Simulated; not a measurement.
# Screening length and gate capacitance of a 1T-SrClBr bilayer from the polarisability of its monolayer

A designer of thin gate insulators wants to know how much voltage a few atomic layers take up at a given gate charge. If each sheet's response could be computed once and then added, every new stack would not need its own calculation. The test here is a bilayer of 1T-SrClBr, a hypothetical sheet built from a known structure type and relaxed, with strontium between a chlorine face and a bromine face. The two sheets turn like faces towards each other. What screening length does the free monolayer predict for the stack, and what capacitance and equivalent oxide thickness (EOT) follow between two gates?

| quantity | symbol | value | unit | origin |
| --- | --- | --- | --- | --- |
| dipole of a cell per unit field along the normal, free 1T-SrClBr monolayer, atoms held, small fields | $\alpha_a$ | 0.3621 | e Å²/V | computed [1] |
| area of its cell | $A_a$ | 17.22 | Å² | computed [1] |
| distance between the outermost atomic planes of the stack | $t$ | 8.281 | Å | computed [1] |
| area of the stack's cell | $A_s$ | 17.68 | Å² | computed [1] |
| distance between the mid-planes of neighbouring sheets | $d_{12}$ | 5.383 | Å | computed [2] |
| gap of the stack along its band path | $E_g$ | 5.017 | eV | computed [2] |
| distance from the outermost atoms to each gate's charge plane | $g$ | 5 | Å | chosen condition |
| relative permittivity of SiO₂ in the definition of the equivalent oxide thickness | $\varepsilon_{ox}$ | 3.9 | – | convention |

[1] Computed: unnamed code, plane-wave DFT, PBE-D3(BJ), built-in PAW; response to a field along the normal, atoms held.

[2] Computed: unnamed code, plane-wave DFT, PBE-D3(BJ), built-in PAW.

Constants: $\varepsilon_0$ = 8.8542×10⁻¹² F/m; $e$ = 1.6022×10⁻¹⁹ C.

## A student's solution (contains a mistake)

The vacuum permittivity in units that suit the polarisability is

$$\tilde\varepsilon_0=\frac{8.8542\times10^{-12}}{1.6022\times10^{-19}}\times10^{-10}=0.005526\ \mathrm{e/(V\,Å)}.$$

One sheet has the screening length

$$\ell_a=\frac{\alpha_a}{\tilde\varepsilon_0A_a}=\frac{0.3621}{0.005526\times17.22}=3.805\ \mathrm{Å},$$

and two sheets have

$$\ell=2\times3.805=7.610\ \mathrm{Å}.$$

The stack is 8.281 Å thick, so with 1 F/m² = 100 µF/cm²

$$\frac{C}{A}=\frac{\varepsilon_0}{t-\ell}=\frac{8.8542\times10^{-12}}{(8.281-7.610)\times10^{-10}}\times100=13.20\ \mathrm{µF/cm^2}.$$

## Tutor's comments: the gates do not sit on the outer nuclei

The screening length is worked correctly, but the capacitance is not. The length $t$ runs from the outermost nuclei on one side to those on the other, while the gates lie 5 Å further out on each side. Those two gaps are capacitors in series with the stack and have been left out.

The denominator gives the mistake away. Only 0.671 Å is left, far less than the size of an atom. Read as a slab of thickness $t$, the stack would have a permittivity of $8.281/0.671$, about 12, whereas the electrons of a wide-gap halide give roughly 3. The electron clouds that carry the induced charge reach beyond the outer nuclei, so $t$ is too short to serve as a dielectric thickness.

The spacing of the mid-planes is a fairer measure. It exceeds $\ell_a$ by $5.383-3.805=1.578$ Å, and $5.383/1.578$ gives a permittivity of about 3.4.

## Voltage between the gates

With charge density $\sigma$ on the gates, the displacement $D=\sigma$ is the same in every layer. The field in the empty parts is $F_0=\sigma/\varepsilon_0$. A sheet with induced dipole $p$ per cell area $A$ lowers the voltage by $p/(\varepsilon_0A)$. For small fields $p=\alpha F_0$, so the reduction is

$$\frac{p}{\varepsilon_0A}=F_0\ell,\qquad \ell=\frac{\alpha}{\varepsilon_0A}.$$

Permanent dipoles shift the voltage by an amount that does not depend on $\sigma$, so they do not enter the capacitance. Those of the two free sheets would point in opposite directions and cancel, but in the full calculation the stack keeps a net dipole somewhat smaller than that of one free sheet. The computed gap of 5.017 eV justifies treating the stack as an insulator without free carriers.

A slab of thickness $w$ and permittivity $\varepsilon$ carries the voltage $F_0w/\varepsilon=F_0(w-\ell)$, hence $\ell=w(1-1/\varepsilon)$. For an atomic layer, $\ell$ is defined without choosing $w$.

The main approximation enters with the second sheet. A uniformly polarised sheet makes no field outside itself, so each sheet is taken to feel $F_0$ and to respond as if free. The part of the voltage that grows with $\sigma$, and the capacitance, are then

$$V=F_0\Big(d-\sum_i\ell_i\Big),\qquad \frac{C}{A}=\frac{\varepsilon_0}{d_v},\qquad d_v=d-\sum_i\ell_i .$$

## The working with the gaps included

The distance between the gates is

$$d=t+2g=8.281+2\times5=18.28\ \mathrm{Å},$$

and the vacuum-equivalent thickness is

$$d_v=18.28-7.610=10.67\ \mathrm{Å}.$$

The capacitance per area becomes

$$\frac{C}{A}=\frac{8.8542\times10^{-12}}{10.67\times10^{-10}}\times100=0.8298\ \mathrm{µF/cm^2}.$$

The thickness of SiO₂ with the same capacitance is

$$\mathrm{EOT}=\frac{3.9\times10.67}{10}=4.16\ \mathrm{nm},$$

and the effective permittivity of the whole space is

$$\varepsilon_{\mathrm{eff}}=\frac{d}{d_v}=\frac{18.28}{10.67}=1.71.$$

Of the 10.67 Å, 10 Å is the chosen vacuum beside the stack. The capacitance and the EOT therefore describe this gate arrangement much more than they describe the halide.

## Which quantity survives a change of cell area?

The stack's cell is larger than the free sheet's, 17.68 against 17.22 Å². The sum above keeps $\ell$ unchanged under this strain. The other simple guess keeps the polarisability per cell and spreads it over the new area:

$$\ell'=\frac{2\times0.3621}{0.005526\times17.68}=7.413\ \mathrm{Å}.$$

## Comparison with the whole stack in a field

The reference is a plane-wave density-functional calculation (PBE with D3(BJ) dispersion) of the complete free bilayer in a uniform field, with the atoms held. The reference capacitance puts that screening length between the same ideal gates, so it is not a separate test.

| quantity | model | reference value | unit | model less reference |
| --- | --- | --- | --- | --- |
| screening length; reference: the whole stack in a field, dipole per area over ε₀ times the field | 7.610 | 7.294 (a) | Å | +0.32 (+4.3 %) |
| screening length with the stack's cell area | 7.413 | 7.294 (a) | Å | +0.12 (+1.6 %) |
| capacitance per area; reference: the same gates with the stack's own screening length | 0.8298 | 0.8060 (a) | µF/cm² | +0.024 (+3.0 %) |

(a) Full calculation, as in [1].

The sum of free sheets screens too strongly by 4.3 %. The capacitance is off by less, because a relative error in $\ell$ is multiplied by $\ell/d_v$, about 0.7.

The monolayer and the stack were computed at the same level, so the comparison tests additivity and not the functional. It also leaves out the motion of the ions, which can be large in polar sheets. If the spacing of the mid-planes is taken as the dielectric thickness of each layer, $\ell$ per sheet cannot exceed 5.383 Å. Ionic motion could then shorten $d_v$ by at most about 3 Å and would raise the low-frequency capacitance. Real metal gates would add charge transfer at the contacts.

## What the miss says about SrClBr

Changing from constant $\ell$ to constant polarisability per cell removes $7.610-7.413=0.197$ Å of the excess and leaves $7.413-7.294=0.119$ Å. The second guess suits an ionic halide: the response sits mainly on the halide ions, and stretching the cell does not change their number. This is an argument, not a proof, since strain can also alter the polarisability of each ion.

Both sheets are the same compound, so the larger cell is not due to a lattice mismatch. It comes from their contact: in the full calculation each sheet becomes wider and about 0.1 Å thinner than when it is free.

The contact can also explain the sign of the remainder. Each mid-plane lies halfway between its halogen planes, so a sheet is $8.281-5.383=2.898$ Å thick and the facing halogen planes are $5.383-2.898$, or about 2.5 Å, apart. That is too close for halide ions to sit on top of one another, so they must interlock. The field of a sheet's induced dipoles averages to zero over a plane outside it. It strengthens $F_0$ above the dipoles and so opposes it above the hollows, where the neighbour's facing ions lie. Overlap of the facing electron tails, which confine each other, acts in the same direction. Both causes are argued here, not separately computed. For the designer, adding the free sheets gives the electronic screening length of this bilayer to 4.3 %, and keeping the polarisability per cell brings it to 1.6 %.

Measured cost of this study's runs, whether or not they are used above (PBE-D3(BJ), SrBrCl, k-mesh 12×12×1, cutoff 420 eV), on shared hosts:

| run | atoms | hardware | runs | wall time |
| --- | --- | --- | --- | --- |
| SCF, bands and DOS | 6 | 4 threads of Intel Xeon Platinum 8259CL at 2.50GHz (Skylake/Cascade Lake) | 2 | 43 to 44 s each |
| SCF and bands | 6 | 4 threads of Intel Xeon Platinum 8259CL at 2.50GHz (Skylake/Cascade Lake) | 4 | 25 to 26 s each |
| SCF, bands and DOS | 3 | 2 threads of AMD EPYC (Zen 3) | 1 | 31 s |
| SCF and bands | 3 | 2 threads of AMD EPYC (Zen 3) | 2 | 32 to 33 s each |
